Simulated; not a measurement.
Computed results, one entry a study.

Simulated STM of H-type MoTe2, 2 layers, 3R stacking. The cell holds 6 atoms: 4 Te and 2 Mo. Its edges and angles: a = 3.548 Å, b = 3.548 Å, c = 27.737 Å, α = 90.0°, β = 90.0°, γ = 120.0°. Vacuum lies along c. The calculation used plane-wave DFT, r2SCAN-D4, built-in PAW; Tersoff-Hamann images (and 2 further levels or steps), with cutoff 500 eV, 18×18×1 k-mesh, smearing width 0.05 eV, surface H-type MoTe2, 2 layers, 3R stacking, biases (-0.8, -2, -3, 0.8, 2, 3) V, heights (3, 5) Å in one of its runs. The filled states, sample bias -0.8 V, setpoint the mean density at 3 Å are corrugation 0.93 Å, highest 2.0 Å off the nearest upper atom (Te), the filled states, sample bias -0.8 V, setpoint the mean density at 5 Å are corrugation 0.20 Å, highest 2.0 Å off the nearest upper atom (Te) and the filled states, sample bias -2 V, setpoint the mean density at 3 Å are corrugation 0.46 Å, highest over Te. The filled states, sample bias -2 V, setpoint the mean density at 5 Å are corrugation 0.085 Å, highest over Te and the filled states, sample bias -3 V, setpoint the mean density at 3 Å are corrugation 0.57 Å, highest over Te. The filled states, sample bias -3 V, setpoint the mean density at 5 Å are corrugation 0.12 Å, highest over Te, the empty states, sample bias +0.8 V, setpoint the mean density at 3 Å are corrugation 0.080 Å, highest 2.0 Å off the nearest upper atom (Te) and the empty states, sample bias +0.8 V, setpoint the mean density at 5 Å are corrugation 0.027 Å, highest 2.0 Å off the nearest upper atom (Te). The empty states, sample bias +2 V, setpoint the mean density at 3 Å are corrugation 0.14 Å, highest 2.0 Å off the nearest upper atom (Te). The empty states, sample bias +2 V, setpoint the mean density at 5 Å are corrugation 0.039 Å, highest 2.0 Å off the nearest upper atom (Te) and the empty states, sample bias +3 V, setpoint the mean density at 3 Å are corrugation 0.081 Å, highest 2.0 Å off the nearest upper atom (Te). The empty states, sample bias +3 V, setpoint the mean density at 5 Å are corrugation 0.012 Å, highest 2.0 Å off the nearest upper atom (Te). It took 4 runs, 3.1 min in all on 4 threads of Intel Xeon 6975P-C (Granite Rapids), shared host (the runs of this entry). The bright spots lie over a site between the upper atoms or, by bias and height, over Te in the filled states and over a site between the upper atoms in the empty states, with corrugations from 0.012 to 0.93 Å. Between 3 and 5 Å the density falls as exp(−2κz) with κ from 0.99 to 1.34 Å⁻¹, so the current drops by a factor of 7.2 to 15 per ångström. The program's warnings: published levels not confirmed and xc potential rough in thin density. Spin-orbit coupling is left out, which matters for the bands of elements this heavy.

```xyz
6
Lattice="3.5480 0.0000 0.0000 -1.7740 3.0727 0.0000 0.0000 0.0000 27.7371" Properties=species:S:1:pos:R:3
Te    0.0000    2.0484    8.5000
Mo    0.0000    0.0000   10.2917
Te    0.0000    2.0484   12.0817
Te    1.7740    1.0242   15.6550
Mo    0.0000    2.0484   17.4468
Te    1.7740    1.0242   19.2371
```

[Logs are printed without paths, hosts, clocks, repeated set-up lines and the standing remarks that a program may print on its own settings, such as how far it seeks lower states.]

[Hosts, paths, dates, database ids (printed as entryN), source tags and the programs' standing remarks are cut or masked in the printed files.]
